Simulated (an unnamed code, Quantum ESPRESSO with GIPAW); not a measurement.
**KCSN: from the crystal structure to its NMR spectrum**

Wanted: NMR shieldings and quadrupolar couplings for each site of KCSN.

Program: Quantum ESPRESSO with GIPAW 8.0dev (patched build). Level of theory: DFT, PBEsol, plane-wave PAW (pslibrary 1.0.0 recipes), scalar-relativistic, GIPAW; a patched development version of the program. Results are calculated unless marked as measured.

### 1. Starting point

Symmetry: Pbcm, No. 57, orthorhombic system. Conventional cell: a = 6.660 Å, b = 6.635 Å, c = 7.580 Å, α = 90.00°, β = 90.00°, γ = 90.00°. K has 4 N at 2.98 to 2.99 Å and 4 S at 3.32 to 3.42 Å and 4 C at 3.44 to 3.64 Å nearest. Nearest to S lie 2 C at 1.63 to 3.22 Å and 4 K at 3.32 to 3.42 Å. Nearest to N lie 1 C at 1.19 Å and 4 K at 2.98 to 2.99 Å. Nearest to C lie 2 N at 1.19 to 3.36 Å and 2 S at 1.63 to 3.22 Å and 4 K at 3.44 to 3.64 Å. Farther neighbours and most contacts between anions are not listed.

The cell is an entry of the Crystallography Open Database; it need not be the form that is stable at ambient conditions.

This structure had its atoms relaxed beforehand (DFT, PBEsol, plane-wave PAW (pslibrary 1.0.0 recipes), Quantum ESPRESSO with GIPAW), starting from the database entry, since shieldings follow bond lengths closely.

### 2. The SCF step

First the ground state. The response equations take the occupied wavefunctions as exact, so conv_thr is set much tighter than for an energy. No empty states are asked for: the response is solved without them. The mesh has a spacing of 0.32 Å⁻¹ at most. The PAW files were made with ld1.x from the pslibrary 1.0.0 recipes, with GIPAW reconstruction switched on.

Input file scf.in:

```
&control
  calculation = 'scf'
  prefix = 'x'
  outdir = './tmp/'
  pseudo_dir = './'
/
&system
  ibrav = 0
  nat = 16
  ntyp = 4
  ecutwfc = 55
  ecutrho = 340
  nbnd = 48
/
&electrons
  conv_thr = 1.0d-10
  mixing_beta = 0.7
  electron_maxstep = 100
/
ATOMIC_SPECIES
  K 39.098 K.pbesol-spn-kjpaw_psl.1.0.0-gipaw.UPF
  S 32.060 S.pbesol-n-kjpaw_psl.1.0.0-gipaw.UPF
  N 14.007 N.pbesol-n-kjpaw_psl.1.0.0-gipaw.UPF
  C 12.011 C.pbesol-n-kjpaw_psl.1.0.0-gipaw.UPF
CELL_PARAMETERS angstrom
  6.66000000 0.00000000 0.00000000
  0.00000000 6.63500000 0.00000000
  0.00000000 0.00000000 7.58000000
ATOMIC_POSITIONS crystal
  K 0.19484059 0.75000000 0.50000000
  K 0.80515941 0.25000000 0.00000000
  K 0.80515941 0.25000000 0.50000000
  K 0.19484059 0.75000000 -0.00000000
  S 0.59754958 0.89544781 0.25000000
  S 0.40245042 0.39544781 0.25000000
  S 0.59754958 0.60455219 0.75000000
  S 0.40245042 0.10455219 0.75000000
  N 0.88864254 0.58594492 0.25000000
  N 0.11135746 0.08594492 0.25000000
  N 0.88864254 0.91405508 0.75000000
  N 0.11135746 0.41405508 0.75000000
  C 0.76551110 0.71642568 0.25000000
  C 0.23448890 0.21642568 0.25000000
  C 0.76551110 0.78357432 0.75000000
  C 0.23448890 0.28357432 0.75000000
K_POINTS automatic
  3 3 3 0 0 0
```

The run is started by

```sh
mpirun -np 4 pw.x -nk 4 -in scf.in > scf.out
```

The program printed:

```text
[...]
as large as its charge; the limit is 4.5
     Functions over the limit replaced by smooth ones with the moment of the charge, as mend_augmentation asks: 2
     This moves results (see INPUT_PW). Waves and levels in the save fit builds from 8.0dev_s219 on
     using ibrav=0 with symmetry is DISCOURAGED, use correct ibrav instead

     bravais-lattice index     =            0
     lattice parameter (alat)  =      12.5856  a.u.
     unit-cell volume          =    2260.3774 (a.u.)^3
     number of atoms/cell      =           16
     number of atomic types    =            4
     number of electrons       =        96.00
     number of Kohn-Sham states=           48
     kinetic-energy cutoff     =      55.0000  Ry
     charge density cutoff     =     340.0000  Ry
     scf convergence threshold =      1.0E-10
     mixing beta               =       0.7000
     number of iterations used =            8  plain     mixing
     Exchange-correlation= SLA-PW-PSX-PSC
                           (   1   4  10   8   0   0   0)
[...]
K                 9.00    39.09800     K ( 1.00)
     S                 6.00    32.06000     S ( 1.00)
     N                 5.00    14.00700     N ( 1.00)
     C                 4.00    12.01100     C ( 1.00)

      8 Sym. Ops., with inversion, found ( 6 have fractional translation)
[...]
number of k points=     8
[...]
Dense  grid:   239237 G-vectors     FFT dimensions: (  75,  80,  90)

     Smooth grid:   124515 G-vectors     FFT dimensions: (  60,  60,  72)

     Check: negative core charge=   -0.000005

     Initial potential from superposition of free atoms

     starting charge      95.9254, renormalised to      96.0000
     Starting wfcs are   80 randomized atomic wfcs

     Self-consistent Calculation

     iteration #  1     ecut=    55.00 Ry     beta= 0.70
     Davidson diagonalization with overlap
     ethr =  1.00E-02,  avg # of iterations =  2.0

     total energy              =    -888.46255928 Ry
     estimated scf accuracy    <       2.29348235 Ry

     iteration #  2     ecut=    55.00 Ry     beta= 0.70
     Davidson diagonalization with overlap
     ethr =  2.39E-03,  avg # of iterations =  5.4

     total energy              =    -888.56093529 Ry
     estimated scf accuracy    <       6.06007360 Ry

     iteration #  3     ecut=    55.00 Ry     beta= 0.70
     Davidson diagonalization with overlap
     ethr =  2.39E-03,  avg # of iterations =  4.0

     total energy              =    -889.55876979 Ry
     estimated scf accuracy    <       0.07012548 Ry

[...]
total energy              =    -889.59450301 Ry
[...]
iteration # 18     ecut=    55.00 Ry     beta= 0.70
     Davidson diagonalization with overlap
     ethr =  5.74E-13,  avg # of iterations =  2.0

     total energy              =    -889.59450301 Ry
     estimated scf accuracy    <          7.8E-10 Ry

     iteration # 19     ecut=    55.00 Ry     beta= 0.70
     Davidson diagonalization with overlap
     ethr =  5.74E-13,  avg # of iterations =  4.0

     End of self-consistent calculation
     [one-electron energies left out]

!    total energy              =    -889.59450301 Ry
     total all-electron energy =     -8739.624114 Ry
     estimated scf accuracy    <          7.7E-11 Ry

     The total energy is the sum of the following terms:
     one-electron contribution =    -147.66347750 Ry
     hartree contribution      =     111.47896662 Ry
     xc contribution           =    -105.13403620 Ry
     ewald contribution        =    -299.03993880 Ry
     one-center paw contrib.   =    -449.23601714 Ry

     convergence has been achieved in  19 iterations
[...]
JOB DONE.
```

Elapsed: 92 s, on 4 MPI ranks of Arm Neoverse V2, shared host; peak memory 1.9 GiB.

It converged in 19 cycles to an estimated accuracy of 8e-11 Ry, on 8 irreducible k-points.

### 3. Shieldings

A uniform field breaks periodicity, so gipaw.x applies it as a wave of small q and takes the limit. It solves for the first-order states, builds the induced current and gets the field at each nucleus by Biot–Savart; the PAW spheres add what the smooth waves miss near the nuclei. pawproj makes the reconstruction use the PAW data sets' own projectors.

Input file nmr.in:

```
&inputgipaw
  job = 'nmr'
  prefix = 'x'
  tmp_dir = './tmp/'
  restart_mode = 'from_scratch'
  verbosity = 'low'
  q_gipaw = 0.01
  spline_ps = .true.
  conv_threshold = 1.0d-11
  use_nmr_macroscopic_shape = .false.
  pawproj(1) = .true.
  pawproj(2) = .true.
  pawproj(3) = .true.
  pawproj(4) = .true.
/
```

The run is started by

```sh
mpirun -np 4 gipaw.x -in nmr.in > nmr.out
```

The program printed:

```text
[banner, memory and clock lines left out]
[a note of our patched build left out]

     Parallelizing q-star over 1 images

     IMPORTANT: XC functional enforced from input :
     Exchange-correlation= PBESOL
                           (   1   4  10   8   0   0   0)
     Any further DFT definition will be discarded
     Please, verify this is what you really want

     In N.pbesol-n-kjpaw_psl.1.0.0-gipaw.UPF the largest augmentation function (projectors 1 and 4, L = 1) is 9.4 times
     as large as its charge; the limit is 4.5
     Functions over the limit replaced by smooth ones with the moment of the charge, as in the saved run: 2

     Check: negative core charge=   -0.000005
[...]
projs nearly linearly dependent: l=0  n1,n2= 1, 2  s=  0.99583929
[...]
alpha_pv=     57.0713 eV

     spline_ps is .false., expect some extrapolation errors

     q-space interpolation up to    66.00 Rydberg

     GIPAW job: nmr
     NMR macroscopic correction: no
[...]
Computing the magnetic susceptibility     isolve=0    ethr=  0.1000E-10
     Starting from scratch
     k-point #    1 of     8      pool #  1    cpu time:       2.2
[...]
End of magnetic susceptibility calculation

     f-sum rule (1st term):
           -99.8987          0.0000          0.0000
             0.0000        -99.9022          0.0000
             0.0000          0.0000        -99.8705

     f-sum rule (2nd term):
            -1.3286          0.0000          0.0000
             0.0000         -1.3272          0.0000
             0.0000          0.0000         -1.3569

     f-sum rule (should be  -101.2205):
          -101.2273          0.0000          0.0000
             0.0000       -101.2294          0.0000
             0.0000          0.0000       -101.2274

[... susceptibilities left out ...]
     Contributions to the NMR chemical shifts: -------------------------------

     Macroscopic shape contribution in ppm:                    0.00
             0.0000          0.0000          0.0000
             0.0000          0.0000          0.0000
             0.0000          0.0000          0.0000

     Core contribution in ppm:

     Atom  1  K   pos: (  0.194841  0.747185  0.569069)  core sigma:        1192.38
     Atom  2  K   pos: (  0.805159  0.249062  0.000000)  core sigma:        1192.38
     Atom  3  K   pos: (  0.805159  0.249062  0.569069)  core sigma:        1192.38
     Atom  4  K   pos: (  0.194841  0.747185  0.000000)  core sigma:        1192.38
     Atom  5  S   pos: (  0.597550  0.892087  0.284535)  core sigma:         978.84
     Atom  6  S   pos: (  0.402450  0.393963  0.284535)  core sigma:         978.84
     Atom  7  S   pos: (  0.597550  0.602283  0.853604)  core sigma:         978.84
     Atom  8  S   pos: (  0.402450  0.104160  0.853604)  core sigma:         978.84
     Atom  9  N   pos: (  0.888643  0.583745  0.284535)  core sigma:         235.22
     Atom 10  N   pos: (  0.111357  0.085622  0.284535)  core sigma:         235.22
     Atom 11  N   pos: (  0.888643  0.910624  0.853604)  core sigma:         235.22
     Atom 12  N   pos: (  0.111357  0.412501  0.853604)  core sigma:         235.22
     Atom 13  C   pos: (  0.765511  0.713736  0.284535)  core sigma:         199.99
     Atom 14  C   pos: (  0.234489  0.215613  0.284535)  core sigma:         199.99
     Atom 15  C   pos: (  0.765511  0.780633  0.853604)  core sigma:         199.99
     Atom 16  C   pos: (  0.234489  0.282510  0.853604)  core sigma:         199.99

     Bare contribution in ppm:

     Atom  1  K   pos: (  0.194841  0.747185  0.569069)  bare sigma:         119.27
[...]
Atom  2  K   pos: (  0.805159  0.249062  0.000000)  bare sigma:         119.27
[...]
Atom  3  K   pos: (  0.805159  0.249062  0.569069)  bare sigma:         119.27
[...]
Atom  4  K   pos: (  0.194841  0.747185  0.000000)  bare sigma:         119.27
[...]
Atom  5  S   pos: (  0.597550  0.892087  0.284535)  bare sigma:          41.00
[...]
Atom  6  S   pos: (  0.402450  0.393963  0.284535)  bare sigma:          41.00
[...]
Atom  7  S   pos: (  0.597550  0.602283  0.853604)  bare sigma:          41.00
[...]
Atom  8  S   pos: (  0.402450  0.104160  0.853604)  bare sigma:          41.00
[...]
Atom  9  N   pos: (  0.888643  0.583745  0.284535)  bare sigma:         -39.31
[...]
Atom 10  N   pos: (  0.111357  0.085622  0.284535)  bare sigma:         -39.31
[...]
Atom 11  N   pos: (  0.888643  0.910624  0.853604)  bare sigma:         -39.31
[...]
Atom 12  N   pos: (  0.111357  0.412501  0.853604)  bare sigma:         -39.31
[...]
Atom 13  C   pos: (  0.765511  0.713736  0.284535)  bare sigma:         -65.20
[...]
Atom 14  C   pos: (  0.234489  0.215613  0.284535)  bare sigma:         -65.20
[...]
Atom 15  C   pos: (  0.765511  0.780633  0.853604)  bare sigma:         -65.20
[...]
Atom 16  C   pos: (  0.234489  0.282510  0.853604)  bare sigma:         -65.20
[...]
Atom  1  K   pos: (  0.194841  0.747185  0.569069)  para_oo sigma:          -0.22
[...]
Atom  2  K   pos: (  0.805159  0.249062  0.000000)  para_oo sigma:          -0.22
[...]
Atom  3  K   pos: (  0.805159  0.249062  0.569069)  para_oo sigma:          -0.22
[...]
Atom  4  K   pos: (  0.194841  0.747185  0.000000)  para_oo sigma:          -0.22
[...]
Atom  5  S   pos: (  0.597550  0.892087  0.284535)  para_oo sigma:          -4.06
[...]
Atom  6  S   pos: (  0.402450  0.393963  0.284535)  para_oo sigma:          -4.06
[...]
Atom  7  S   pos: (  0.597550  0.602283  0.853604)  para_oo sigma:          -4.06
[...]
Atom  8  S   pos: (  0.402450  0.104160  0.853604)  para_oo sigma:          -4.06
[...]
Atom  9  N   pos: (  0.888643  0.583745  0.284535)  para_oo sigma:          -1.82
[...]
Atom 10  N   pos: (  0.111357  0.085622  0.284535)  para_oo sigma:          -1.82
[...]
Atom 11  N   pos: (  0.888643  0.910624  0.853604)  para_oo sigma:          -1.82
[...]
Atom 12  N   pos: (  0.111357  0.412501  0.853604)  para_oo sigma:          -1.82
[...]
Atom 13  C   pos: (  0.765511  0.713736  0.284535)  para_oo sigma:          -1.20
[...]
Atom 14  C   pos: (  0.234489  0.215613  0.284535)  para_oo sigma:          -1.20
[...]
Atom 15  C   pos: (  0.765511  0.780633  0.853604)  para_oo sigma:          -1.20
[...]
Atom 16  C   pos: (  0.234489  0.282510  0.853604)  para_oo sigma:          -1.20
[...]
Paramagnetic US L_R Q_R contribution in ppm:

     Atom  1  K   pos: (  0.194841  0.747185  0.569069)  para_lq sigma:         108.59
[...]
Atom  2  K   pos: (  0.805159  0.249062  0.000000)  para_lq sigma:         108.59
[...]
Atom  3  K   pos: (  0.805159  0.249062  0.569069)  para_lq sigma:         108.59
[...]
Atom  4  K   pos: (  0.194841  0.747185  0.000000)  para_lq sigma:         108.59
[...]
Atom  5  S   pos: (  0.597550  0.892087  0.284535)  para_lq sigma:         113.61
[...]
Atom  6  S   pos: (  0.402450  0.393963  0.284535)  para_lq sigma:         113.61
[...]
Atom  7  S   pos: (  0.597550  0.602283  0.853604)  para_lq sigma:         113.61
[...]
Atom  8  S   pos: (  0.402450  0.104160  0.853604)  para_lq sigma:         113.61
[...]
Atom  9  N   pos: (  0.888643  0.583745  0.284535)  para_lq sigma:         -54.08
[...]
Atom 10  N   pos: (  0.111357  0.085622  0.284535)  para_lq sigma:         -54.08
[...]
Atom 11  N   pos: (  0.888643  0.910624  0.853604)  para_lq sigma:         -54.08
[...]
Atom 12  N   pos: (  0.111357  0.412501  0.853604)  para_lq sigma:         -54.08
[...]
Atom 13  C   pos: (  0.765511  0.713736  0.284535)  para_lq sigma:         -24.64
[...]
Atom 14  C   pos: (  0.234489  0.215613  0.284535)  para_lq sigma:         -24.64
[...]
Atom 15  C   pos: (  0.765511  0.780633  0.853604)  para_lq sigma:         -24.64
[...]
Atom 16  C   pos: (  0.234489  0.282510  0.853604)  para_lq sigma:         -24.64
[...]
Total NMR chemical shifts in ppm: ---------------------------------------
     (adopting the Simpson convention for anisotropy and asymmetry)-----------

     Atom  1  K   pos: (  0.194841  0.747185  0.569069)  Total sigma:        1181.36
          1167.6349          0.0000         -0.0000
             0.0000       1174.5758          0.9992
             0.0000          3.6708       1201.8610

     K       1    anisotropy:     31.05    eta:    0.3257
[...]
Atom  2  K   pos: (  0.805159  0.249062  0.000000)  Total sigma:        1181.36
[... its tensor is left out ...]
     Atom  3  K   pos: (  0.805159  0.249062  0.569069)  Total sigma:        1181.36
[... its tensor is left out ...]
     Atom  4  K   pos: (  0.194841  0.747185  0.000000)  Total sigma:        1181.36
[... its tensor is left out ...]
     Atom  5  S   pos: (  0.597550  0.892087  0.284535)  Total sigma:         659.99
           707.5927       -163.5203         -0.0000
          -176.3002        745.9743         -0.0000
            -0.0000         -0.0000        526.4134

     S       5    anisotropy:    356.67    eta:    0.1236
[...]
Atom  6  S   pos: (  0.402450  0.393963  0.284535)  Total sigma:         659.99
[... its tensor is left out ...]
     Atom  7  S   pos: (  0.597550  0.602283  0.853604)  Total sigma:         659.99
[... its tensor is left out ...]
     Atom  8  S   pos: (  0.402450  0.104160  0.853604)  Total sigma:         659.99
[... its tensor is left out ...]
     Atom  9  N   pos: (  0.888643  0.583745  0.284535)  Total sigma:           2.02
            65.6143       -211.0833          0.0000
          -209.7401         89.3087          0.0000
             0.0000          0.0000       -148.8762

     N       9    anisotropy:    429.29    eta:    0.0545
[...]
Atom 10  N   pos: (  0.111357  0.085622  0.284535)  Total sigma:           2.02
[... its tensor is left out ...]
     Atom 11  N   pos: (  0.888643  0.910624  0.853604)  Total sigma:           2.02
[... its tensor is left out ...]
     Atom 12  N   pos: (  0.111357  0.412501  0.853604)  Total sigma:           2.02
[... its tensor is left out ...]
     Atom 13  C   pos: (  0.765511  0.713736  0.284535)  Total sigma:          16.69
            68.6402       -180.3888         -0.0000
          -180.8676         88.1929          0.0000
            -0.0000          0.0000       -106.7520

     C      13    anisotropy:    363.92    eta:    0.0176
[...]
Atom 14  C   pos: (  0.234489  0.215613  0.284535)  Total sigma:          16.69
[... its tensor is left out ...]
     Atom 15  C   pos: (  0.765511  0.780633  0.853604)  Total sigma:          16.69
[... its tensor is left out ...]
     Atom 16  C   pos: (  0.234489  0.282510  0.853604)  Total sigma:          16.69
[... its tensor is left out ...]
```

It took 14 min on 4 MPI ranks; peak memory 1 GiB.

The f-sum rule is met to 0.0089 of 101.2 (0.009 %). Converged shieldings require that this miss be small, but a small miss does not prove them. This build smooths some augmentation functions of the files as it reads them, which, it says, moves results; by how much was not measured here.

From the symmetric part of each tensor, with principal values σ11 ≤ σ22 ≤ σ33: σ_iso is their mean, the span is σ33 − σ11 and the skew 3(σ_iso − σ22)/span. (gipaw.x prints an anisotropy in another convention.)

```csv
site,atom no.,atoms in cell,σ_iso (ppm),span (ppm),skew
K,1,4,1181.4,34.4,0.61
S,5,4,660.0,371.4,0.84
N,9,4,2.0,437.1,0.93
C,13,4,16.7,366.1,0.98
```

The macroscopic shape term is switched off. For a spherical sample the valence susceptibility of this run would add about 9 ppm to every site, a rough estimate, since the susceptibility converges slowly and lacks part of the PAW terms. Differences within the crystal don't depend on it, but shieldings of different compounds can't be compared to better than a few ppm without it.

In this run the largest span is that of N (site symmetry m), with principal values -148.9, -133.3 and 288.2 ppm. On S the most shielded direction lies along its short bond to C: a field along the bond can't mix the bonding orbital with those across it, so the paramagnetic term is smallest there. On N the most shielded direction lies along its short bond to C: a field along the bond can't mix the bonding orbital with those across it, so the paramagnetic term is smallest there.

How the isotropic values are made up (ppm). The core part is that of the free atom's core; bare is the current of the smooth valence states; the last two are what the PAW spheres add to the diamagnetic and the paramagnetic current:

```csv
site,core,bare,"reconstruction, dia","reconstruction, para"
K,1192.4,119.3,-3.5,-126.8
S,978.8,41.0,-5.4,-354.4
N,235.2,-39.3,6.1,-200.0
C,200.0,-65.2,4.6,-122.7
```

(Continued in part 2 of 2.)

[Banner, clock, file and message-heading lines were taken out of the pw.x and gipaw.x logs.]

[Logs are printed without paths, hosts, clocks, repeated set-up lines and the standing remarks that a program may print on its own settings, such as how far it seeks lower states.]

[Hosts, paths, dates, database ids (printed as entryN), source tags and the programs' standing remarks are cut or masked in the printed files.]

[Where no reference line passes its bar on scatter, no shift is given, so a measured shift of this compound may stand uncompared.]
